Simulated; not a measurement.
## The 1T-IrS2 monolayer under a gate

Wanted: Fermi level and gate voltage of the 1T-IrS2 monolayer as it is charged.

Calculated with an electronic-structure code; plane-wave DFT, PBE-D3(BJ), built-in PAW.

## (1) The structure

The cell holds 3 atoms: 2 S and 1 Ir. Its edges and angles: a = 3.352 Å, b = 3.352 Å, c = 36.228 Å, α = 90.0°, β = 90.0°, γ = 120.0°. Vacuum lies along c.

## (2) Relaxation

The starting cell is a guess, so the in-plane lattice and the atoms are relaxed first, with the slab cut off from its images along the normal.

input.yaml

```yaml
crystal:
  lattice:
    - [3.351707, 0.0, 0.0]
    - [-1.6758535, 2.902663408, 0.0]
    - [0.0, 0.0, 36.2277552382]
  atoms:
    - { symbol: S, position: [0.6666666667, 0.3333333333, 0.4637328449] }
    - { symbol: Ir, position: [0.0, 0.0, 0.5], spin: 1.0 }
    - { symbol: S, position: [0.3333333333, 0.6666666667, 0.5362671551] }
  periodic: [true, true, false]
magnetization:
  spin_polarized: true
kpoints:
  mp_grid: { grid: [12, 12, 1] }
hamiltonian:
  xc: pbe
  dispersion: d3bj
scf:
  occupations: { method: fermi_dirac, width: 0.05 }
  convergence: { dr2_threshold: 1.0e-09 }
relax:
  f_tol: 0.004
  max_steps: 90
  cell: {}
output:
  write_potential: true
  write_density: true
  volumetric_format: npy
```

On the command line:

```bash
$ dft run input.yaml --threads 4 --pin off --max-ram 12288MiB --backend cpu --events-out ev --progress --plain --runs-dir out
```

Numbers of over 12 decimals in the logs are rounded to 6 here.

Output:

```text
Warning: relax.cell: scf.convergence.dr2_threshold = 1e-9 eV is looser than the 1.88134716787e-10 eV advised for a relaxation that steers and ends on the stress (1e-10 eV for each atom of the cell: 3, times the square of relax.cell.stress_2d_tol = 0.05 N/m over 12.6 Å (the atoms' height at the walk's start and 5 Å past either face), 3.960e-2 GPa, over a crystal's default 0.05). What an SCF threshold leaves in a stress goes as its square root, and in the free energy as the threshold itself, and one threshold admits the most on a small cell: [figures from the program's tests cut] Set scf.convergence.dr2_threshold to 1.88134716787e-10 eV or tighter. [rest of the remark cut]
Engine: dft, aarch64-unknown-linux-gnu
Pseudopotentials: kind: paw
Pseudopotential: S, paw, valence charge 6, recommended cutoff 420 eV (normal), S.paw
Pseudopotential: Ir, paw, valence charge 17, recommended cutoff 420 eV (normal), Ir.paw
Functional definition: PBE
  parameter kappa = 0.804
  parameter beta = 0.066725
  exchange = pbe_x(kappa = kappa, mu = beta*pi^2/3)
  correlation = pbe_c(beta = beta)
Crystal: 3 atoms, lattice volume = 352.455 Å³
Basis set: ecut = 420 eV, 6961 PW (Γ), exchange–correlation on 48×48×486 points (8 copies of the dense FFT grid, shifted against one another)
Bands: 19, of which v1, the nominal top of the filled ones, is band 15 counted from 1 (14 counted from 0)
Symmetry: 12 space group operations
Space group: P-3m1 (ITA 164), of the structure as read, at distance tolerance 7.1e-5 Å
Magnetic group: BNS 164.85 (UNI 1315), of the structure as read, at distance tolerance 7.1e-5 Å
k-points: 19 of 144
Non-local potential: S, projectors of the file, l = 0: 2, l = 1: 2, l = 2: 2
Non-local potential: Ir, projectors of the file, l = 0: 3, l = 1: 2, l = 2: 2, l = 3: 1
PAW form: soft (Blöchl's): semilocal exchange-correlation on the pseudo side does not see the compensation charge
PAW one-centre angular grid: S, 110 points (default); XC on 64 Gauss nodes
PAW one-centre angular grid: Ir, 590 points (default); XC on 64 Gauss nodes
Initial density: superposition of atomic densities (neutral atoms: chi_scale 0, normalization atom)
Starting moments: Σ|m| = 1 μB on 1 of 3 sites
Initial wavefunctions: pseudopotential atomic-orbital guess
Functional: x = pbe(κ = 0.804, μ = 0.219515), c = pbe(β = 0.066725)
iter 1 solved again at ethr=2.61e-3 eV; its pass at ethr=3.10e-3 eV (dr2=7.58e-1 eV) is discarded
SCF iter   1: F=—  HF=-13740.566694 eV  |F-HF|=—  |Δ(HF+E_count)|=         —  Δρ=1.28e-2 (↑1.28e-2 ↓8.18e-3)  dr2=7.61e-1  dr2_m=3.12e-2  M=0.964 μB ∫|m|=0.966 μB  β_m=0.30  ethr=2.61e-3  ⟨swp⟩=1.0  Hψ=8274  notcnv=0
Mixer restart at iter 1: flushing history
preconditioner: auto → LDOS  [metal: Δε(μ)=0.028 eV  Ē_g=9.643 eV  σ=0.050 eV  W_gap=0.14  n_scr=20 (ndim 8)  ℏωp=9.1 eV  f_vac=0.814  D(μ)=2.93/eV (n_scr^D=14)]
spin=Collinear: LDOS preconditioning applied to the charge; magnetization (m = ρ↑ − ρ↓) channel mixes plain (no charge-response kernel on spin).
SCF iter   2: F=—  HF=-13740.620761 eV  |F-HF|=—  |Δ(HF+E_count)|=   5.41e-2  Δρ=9.20e-3 (↑9.20e-3 ↓5.56e-3)  dr2=4.02e-1  dr2_m=1.94e-2  M=0.958 μB ∫|m|=0.960 μB  β_m=0.61  ethr=2.61e-3  ⟨swp⟩=2.8  Hψ=879  notcnv=0
SCF iter   3: F=—  HF=-13740.704375 eV  |F-HF|=—  |Δ(HF+E_count)|=   8.36e-2  Δρ=1.90e-3 (↑1.90e-3 ↓1.22e-3)  dr2=2.72e-2  dr2_m=5.36e-3  M=0.926 μB ∫|m|=0.930 μB  β_m=0.80  ethr=1.39e-3  ⟨swp⟩=4.7  Hψ=1750  notcnv=0
SCF iter   4: F=—  HF=-13740.734010 eV  |F-HF|=—  |Δ(HF+E_count)|=         —  Δρ=2.28e-3 (↑2.28e-3 ↓1.97e-3)  dr2=2.26e-2  dr2_m=1.24e-2  M=0.677 μB ∫|m|=0.683 μB  β_m=0.80  ethr=9.39e-5  ⟨swp⟩=4.6  Hψ=2161  notcnv=0
SCF iter   5: F=—  HF=-13740.727581 eV  |F-HF|=—  |Δ(HF+E_count)|=   6.43e-3  Δρ=1.01e-3 (↑9.22e-4 ↓1.01e-3)  dr2=5.72e-3  dr2_m=2.24e-3  M=0.629 μB ∫|m|=0.634 μB  β_m=0.89  ethr=7.78e-5  ⟨swp⟩=4.1  Hψ=1766  notcnv=0
SCF iter   6: F=—  HF=-13740.728402 eV  |F-HF|=—  |Δ(HF+E_count)|=   8.22e-4  Δρ=8.24e-4 (↑8.24e-4 ↓5.77e-4)  dr2=4.07e-3  dr2_m=1.12e-3  M=0.549 μB ∫|m|=0.553 μB  β_m=0.85  ethr=1.97e-5  ⟨swp⟩=3.3  Hψ=1878  notcnv=0
SCF iter   7: F=—  HF=-13740.727722 eV  |F-HF|=—  |Δ(HF+E_count)|=   6.80e-4  Δρ=5.25e-4 (↑5.25e-4 ↓4.03e-4)  dr2=1.87e-3  dr2_m=5.23e-4  M=0.502 μB ∫|m|=0.506 μB  β_m=0.93  ethr=1.40e-5  ⟨swp⟩=2.3  Hψ=1086  notcnv=0
SCF iter   8: F=—  HF=-13740.727269 eV  |F-HF|=—  |Δ(HF+E_count)|=   4.53e-4  Δρ=1.84e-4 (↑1.84e-4 ↓1.69e-4)  dr2=9.38e-5  dr2_m=9.20e-5  M=0.442 μB ∫|m|=0.445 μB  β_m=0.92  ethr=6.44e-6  ⟨swp⟩=3.3  Hψ=1655  notcnv=0
SCF iter   9: F=—  HF=-13740.727269 eV  |F-HF|=—  |Δ(HF+E_count)|=   2.86e-7  Δρ=8.95e-5 (↑7.72e-5 ↓8.95e-5)  dr2=1.01e-5  dr2_m=2.10e-5  M=0.408 μB ∫|m|=0.410 μB  β_m=0.96  ethr=3.23e-7  ⟨swp⟩=3.3  Hψ=1784  notcnv=0
SCF iter  10: F=—  HF=-13740.727289 eV  |F-HF|=—  |Δ(HF+E_count)|=   2.00e-5  Δρ=3.68e-5 (↑3.68e-5 ↓2.81e-5)  dr2=2.13e-6  dr2_m=2.78e-6  M=0.376 μB ∫|m|=0.378 μB  β_m=0.92  ethr=3.48e-8  ⟨swp⟩=3.3  Hψ=1724  notcnv=0
SCF iter  11: F=—  HF=-13740.727291 eV  |F-HF|=—  |Δ(HF+E_count)|=   1.37e-6  Δρ=1.50e-5 (↑1.50e-5 ↓1.19e-5)  dr2=5.47e-7  dr2_m=5.06e-7  M=0.367 μB ∫|m|=0.369 μB  β_m=0.93  ethr=7.36e-9  ⟨swp⟩=3.2  Hψ=1652  notcnv=0
SCF iter  12: F=—  HF=-13740.727291 eV  |F-HF|=—  |Δ(HF+E_count)|=   7.73e-7  Δρ=3.90e-6 (↑3.90e-6 ↓3.36e-6)  dr2=8.88e-8  dr2_m=3.38e-8  M=0.360 μB ∫|m|=0.361 μB  β_m=0.95  ethr=1.89e-9  ⟨swp⟩=3.1  Hψ=1610  notcnv=0
SCF iter  13: F=—  HF=-13740.727291 eV  |F-HF|=—  |Δ(HF+E_count)|=   4.35e-8  Δρ=9.66e-7 (↑9.66e-7 ↓6.20e-7)  dr2=4.92e-9  dr2_m=1.33e-9  M=0.357 μB ∫|m|=0.358 μB  β_m=0.90  ethr=3.06e-10  ⟨swp⟩=3.6  Hψ=1725  notcnv=0
SCF iter  14: F=—  HF=-13740.727291 eV  |F-HF|=—  |Δ(HF+E_count)|=   1.31e-8  Δρ=2.32e-7 (↑2.24e-7 ↓2.32e-7)  dr2=5.02e-10  dr2_m=1.27e-10  M=0.357 μB ∫|m|=0.359 μB  β_m=0.90  ethr=1.70e-11  ⟨swp⟩=3.4  Hψ=1742  notcnv=0
SCF iter  15: F=-13740.727291 eV  HF=-13740.727291 eV  |F-HF|=8.29e-10  |Δ(HF+E_count)|=   1.96e-9  Δρ=4.77e-8 (↑4.77e-8 ↓2.84e-8)  dr2=9.86e-12  dr2_m=2.49e-12  M=0.357 μB ∫|m|=0.359 μB  ethr=1.73e-12  ⟨swp⟩=8.2  Hψ=5639  notcnv=0
SCF 1 converged in 15 iterations: F = -13740.727291 eV  dr2 = 9.86e-12
  greatest PAW one-centre occupation: 1.000 electrons in one spin orbital (limit 2), on the Ir atom at site 1 (counted from 0), in its partial waves of l = 0
[...]
the starting moments were not kept: the SCF closed with an absolute magnetisation of 1.0e-5 μB, where they sum to 1 μB in size (1 site). That is at most 0.1 of that sum. Measured as dr2_m measures the in/out step, that magnetisation stands 2.0e-11 eV from none, at or under the dr2_threshold of 1.0e-9 eV: it is no larger than a step whose dr2_m would equal this threshold.
SCF 3 converged in 9 iterations: F = -13740.927487 eV  dr2 = 4.95e-11
relax step   3: F+E_penalty+E_count = -13740.92748732 eV  Δ(F+E_penalty+E_count) = -6.147e-3 eV  max|allowed force component| = 6.992e-2 eV/Å  Δτ_max = 0.0365 Å  P = +0.137 N/m  Ω = 391.698 Å³  energy of the carried Pulay correction = -9.688e-4 eV  fix = [c, alpha, beta]  reactions: c +0.000 N/m  (9 SCF iters, accepted)
[...]
relax step   4: F+E_penalty+E_count = -13740.92796006 eV  Δ(F+E_penalty+E_count) = -4.727e-4 eV  max|allowed force component| = 6.490e-4 eV/Å  Δτ_max = 0.0077 Å  P = -0.007 N/m  Ω = 391.033 Å³  energy of the carried Pulay correction = -9.533e-4 eV  fix = [c, alpha, beta]  reactions: c -0.000 N/m  (7 SCF iters, accepted)
Initial wavefunctions: pseudopotential atomic-orbital guess (no wavefunctions were taken with the density)
iter 1 solved again at ethr=2.73e-7 eV; its pass at ethr=3.10e-3 eV (dr2=7.91e-5 eV) is discarded
SCF iter   1: F=—  HF=-13740.926848 eV  |F-HF|=—  |Δ(HF+E_count)|=         —  Δρ=7.60e-5 (↑7.60e-5 ↓7.60e-5)  dr2=3.60e-6  dr2_m=2.31e-11  M=0.000 μB ∫|m|=0.000 μB  β_m=0.65  ethr=2.73e-7  ⟨swp⟩=5.6  Hψ=9970  notcnv=0
preconditioner: auto → LDOS  [metal: Δε(μ)=0.099 eV  Ē_g=9.161 eV  σ=0.050 eV  W_gap=0.46  n_scr=18 (ndim 8)  ℏωp=8.6 eV  f_vac=0.826  D(μ)=3.39/eV (n_scr^D=14)]
spin=Collinear: LDOS preconditioning applied to the charge; magnetization (m = ρ↑ − ρ↓) channel mixes plain (no charge-response kernel on spin).
SCF iter   2: F=—  HF=-13740.928658 eV  |F-HF|=—  |Δ(HF+E_count)|=   1.81e-3  Δρ=2.66e-5 (↑2.65e-5 ↓2.66e-5)  dr2=6.87e-7  dr2_m=1.18e-11  M=0.000 μB ∫|m|=0.000 μB  β_m=0.63  ethr=1.24e-8  ⟨swp⟩=3.0  Hψ=1592  notcnv=0
SCF iter   3: F=—  HF=-13740.929056 eV  |F-HF|=—  |Δ(HF+E_count)|=   3.98e-4  Δρ=1.86e-6 (↑1.84e-6 ↓1.86e-6)  dr2=3.65e-8  dr2_m=3.73e-12  M=0.000 μB ∫|m|=0.000 μB  β_m=0.73  ethr=2.37e-9  ⟨swp⟩=3.3  Hψ=1513  notcnv=0
SCF iter   4: F=—  HF=-13740.929080 eV  |F-HF|=—  |Δ(HF+E_count)|=   2.41e-5  Δρ=3.49e-7 (↑3.46e-7 ↓3.49e-7)  dr2=9.03e-10  dr2_m=9.89e-13  M=0.000 μB ∫|m|=0.000 μB  β_m=0.79  ethr=1.26e-10  ⟨swp⟩=4.2  Hψ=1914  notcnv=0
iter 5 met the thresholds in force, and the SCF goes on: an eigenvalue changes by 0.22 meV, over its tolerance of 0.05 meV (output.eigenvalues, Limitations)
SCF iter   5: F=-13740.929080 eV  HF=-13740.929080 eV  |F-HF|=2.67e-8  |Δ(HF+E_count)|=   1.02e-7  Δρ=1.03e-7 (↑1.00e-7 ↓1.03e-7)  dr2=1.82e-10  dr2_m=2.61e-13  M=0.000 μB ∫|m|=0.000 μB  β_m=0.72  ethr=3.11e-12  ⟨swp⟩=15.4  Hψ=6962  notcnv=0
iter 6 met the thresholds in force, and the SCF goes on: an eigenvalue changes by 0.24 meV, over its tolerance of 0.05 meV (output.eigenvalues, Limitations)
SCF iter   6: F=-13740.929080 eV  HF=-13740.929080 eV  |F-HF|=5.49e-9  |Δ(HF+E_count)|=   2.11e-8  Δρ=2.75e-8 (↑2.75e-8 ↓2.29e-8)  dr2=5.23e-12  dr2_m=1.19e-13  M=0.000 μB ∫|m|=0.000 μB  β_m=1.00  ethr=1.00e-12  ⟨swp⟩=7.9  Hψ=4806  notcnv=0
Mixer restart at iter 6: flushing history
SCF iter   7: F=-13740.929080 eV  HF=-13740.929080 eV  |F-HF|=1.02e-10  |Δ(HF+E_count)|=   5.54e-9  Δρ=5.95e-8 (↑5.72e-8 ↓5.95e-8)  dr2=1.15e-10  dr2_m=2.56e-14  M=0.000 μB ∫|m|=0.000 μB  ethr=1.00e-12  ⟨swp⟩=7.9  Hψ=4501  notcnv=0
the starting moments were not kept: the SCF closed with an absolute magnetisation of 6.6e-7 μB, where they sum to 1 μB in size (1 site). That is at most 0.1 of that sum. Measured as dr2_m measures the in/out step, that magnetisation stands 7.6e-14 eV from none, at or under the dr2_threshold of 1.0e-9 eV: it is no larger than a step whose dr2_m would equal this threshold.
SCF 5 converged in 7 iterations: F = -13740.929080 eV  dr2 = 1.15e-10
relax step   5: F+E_penalty+E_count = -13740.92908026 eV  Δ(F+E_penalty+E_count) = -1.120e-3 eV  max|allowed force component| = 1.138e-3 eV/Å  Δτ_max = 0.0000 Å  P = +0.010 N/m  Ω = 391.033 Å³  fix = [c, alpha, beta]  reactions: c +0.000 N/m  stress off target by 9.54e-3 N/m on what of the cell is left free  SCF on the basis re-selected at this cell (its energy is not comparable with the rows above)  (7 SCF iters)
basis re-selected at this cell: Δ(F+E_penalty+E_count) = -1.120e-3 eV, ΔP = +0.016 N/m vs the last step (what re-selecting the basis moved, of the pressure what is left beyond the Pulay correction that the steps carried, after the strain that the cell walked since its last selection, with what the two solves' SCF thresholds leave and, on support functions, any second-order correction that the steps lacked; it is no m [...]
SCF converged after 7 iterations
an eigenvalue changed by more than its tolerance at an iteration that met the thresholds in force, so the SCF went on 2 times, its first undamped step at iteration 6: the last check found none over its tolerance
Magnetization: 0.0000 μB (14.5000 up, 14.5000 down)
Absolute magnetization: 0.0000 μB (∫|ρ↑−ρ↓|, with the PAW one-centre terms)
Spin contamination: 0.0000 ħ² per cell (⟨S²⟩ above its minimum at these occupations)
Per-site moments (μB) at R_I (Å): [(1.023580518371837e-7, 0.977634), (3.0077222979618116e-7, 0.977634), (1.023580518013323e-7, 0.977634)]
Free energy (F): -13740.929080 eV
Harris-Foulkes:  -13740.929080 eV  (|F-HF|=1.02e-10)
Internal energy: -13740.900579 eV  (E = F + TS)
E sigma→0 (E₀):  -13740.914830 eV
Entropy (-TS):   -0.028501 eV (-9.500 meV/atom)
Fermi energy:    -5.806119 eV
--- Per-component energies (eV) ---
  E_band       = -750.614949
  E_kinetic    = 836.264059
  E_local      = -58323.233517  (includes V_loc(G=0)·N_el)
  E_nonlocal   = 130.039156
  E_hartree    = 28660.968097
  E_xc         = -461.199867
  E_vxc        = -473.628749  (∫ρ·V_xc dr)
  E_paw        = -10424.105308  (= ΣΔE_a)
  E_vpaw       = -241.991028  (= ΣTr[D̂ρ^β])
  E_aug_tail   = 0.000067  (compensation charges beyond the density's cutoff)
  E_ewald      = 25841.159453
  E_disp       = -0.792720  (pairwise vdW)
  E_smearing   = -0.028501  (= −TS)
  E_closure    = 0.000000  (closes the sum)
  Σ components = -13740.929080   (vs F -13740.929080, Δ=0.00e0)
--- Forces (eV/Å), atoms counted from 1 ---
  atom   1  S      0.00000000     0.00000000     0.00113841
  atom   2  Ir     0.00000000    -0.00000000     0.00000000
  atom   3  S      0.00000000    -0.00000000    -0.00113841
  max |Σ_I F_I| component: 2.31e-18 eV/Å
--- 2D stress c σ (N/m, compression-positive) ---
        0.009537      -0.000000      -0.000000
       -0.000000       0.009537      -0.000000
       -0.000000      -0.000000       0.000000
  P = ½ c Tr σ = 0.0095 N/m
--- Band table (eV; the first three rows and the last of 38) ---
  k-point 0 ↑: bands = [... 11 lower, -6.9321, -6.4255, -6.4255, -6.1396, -2.0989, -2.0989, -0.7402, -0.5106]
  k-point 1 ↑: bands = [... 11 lower, -6.9019, -6.7639, -6.2758, -5.7505, -2.5781, -2.2382, -0.5627, -0.3523]
  k-point 2 ↑: bands = [... 11 lower, -7.2744, -6.4549, -6.0490, -5.5158, -3.3354, -2.4986, -0.1304, 0.0093]
  k-point 18 ↓: bands = [... 11 lower, -8.4180, -7.6854, -6.0051, -6.0051, -3.1785, -3.1785, 1.2759, 2.9461]
  the weakly bound empty levels are not read free of the cell's end (no_gap_told)
--- Relaxed structure (4 steps of the walk, 4 accepted, 1 SCFs on fresh bases) ---
  F+E_penalty+E_count = -13740.92908026 eV   max|allowed force component| = 1.138e-3 eV/Å   (the final SCF, on the basis selected at the relaxed cell)
  cell:  # Å, volume = 391.0335 Å³
    - [3.530376, 0.0, 0]
    - [-1.765188, 3.057395, 0]
    - [0, 0, 36.2277552382]
  atoms:
    - { symbol: S, position: [0.666667, 0.333333, 0.466619] }
    - { symbol: Ir, position: [0, 0, 0.500000] }
    - { symbol: S, position: [0.333333, 0.666667, 0.533381] }
```

The job ended after 29 s (4 threads of Arm Neoverse V1, shared host; peak memory 0.82 GiB; 1.9 min of CPU time).

Step by step:

| step | energy less that of the first step (eV) | largest force component (eV/Å) | volume (Å³) |
| --- | --- | --- | --- |
| 1 | 0.0000 | 0.2313 | 352.46 |
| 2 | -0.1940 | 0.1113 | 384.22 |
| 3 | -0.2002 | 0.0699 | 391.70 |
| 4 | -0.2007 | 0.0006 | 391.03 |
| 5* | -0.2018 | 0.0011 | 391.03 |

Relaxation steps marked * repeat the geometry before them on a plane-wave basis chosen anew for their cell, so energy and pressure can jump there.

Forces are held to the 12 operations that the run works with; a distortion that breaks them can't arise in this run.

| cell as run | before | after | change |
| --- | --- | --- | --- |
| a (Å) | 3.352 | 3.530 | +5.3 % |
| b (Å) | 3.352 | 3.530 | +5.3 % |

The atoms that moved most (Å, along periodic axes as changes of fractional coordinates times the final cell, across vacuum about the mean position):

| atom | dx | dy | dz | length |
| --- | --- | --- | --- | --- |
| S3 | 0.000 | 0.000 | -0.105 | 0.105 |
| S1 | 0.000 | 0.000 | 0.105 | 0.105 |

The relaxed structure:

```xyz
3
Lattice="3.5304 0.0000 0.0000 -1.7652 3.0574 0.0000 0.0000 0.0000 36.2278" Properties=species:S:1:pos:R:3
S     1.7652    1.0191   16.9045
Ir    0.0000    0.0000   18.1139
S     0.0000    2.0383   19.3232
```

This step gave:

- energy at zero smearing: -13740.9148 eV

The lattice constant a goes from 3.352 to 3.530 Å.

(Continued in part 2 of 3.)

[Logs are printed without paths, hosts, clocks, repeated set-up lines and the standing remarks that a program may print on its own settings, such as how far it seeks lower states.]

[Hosts, paths, dates, database ids (printed as entryN), source tags and the programs' standing remarks are cut or masked in the printed files.]

[Maps of the electrostatic potential energy from the program leave out the sawtooth potential of an applied field or a dipole correction, so their vacuum need not be flat; planar profiles and work functions include it.]
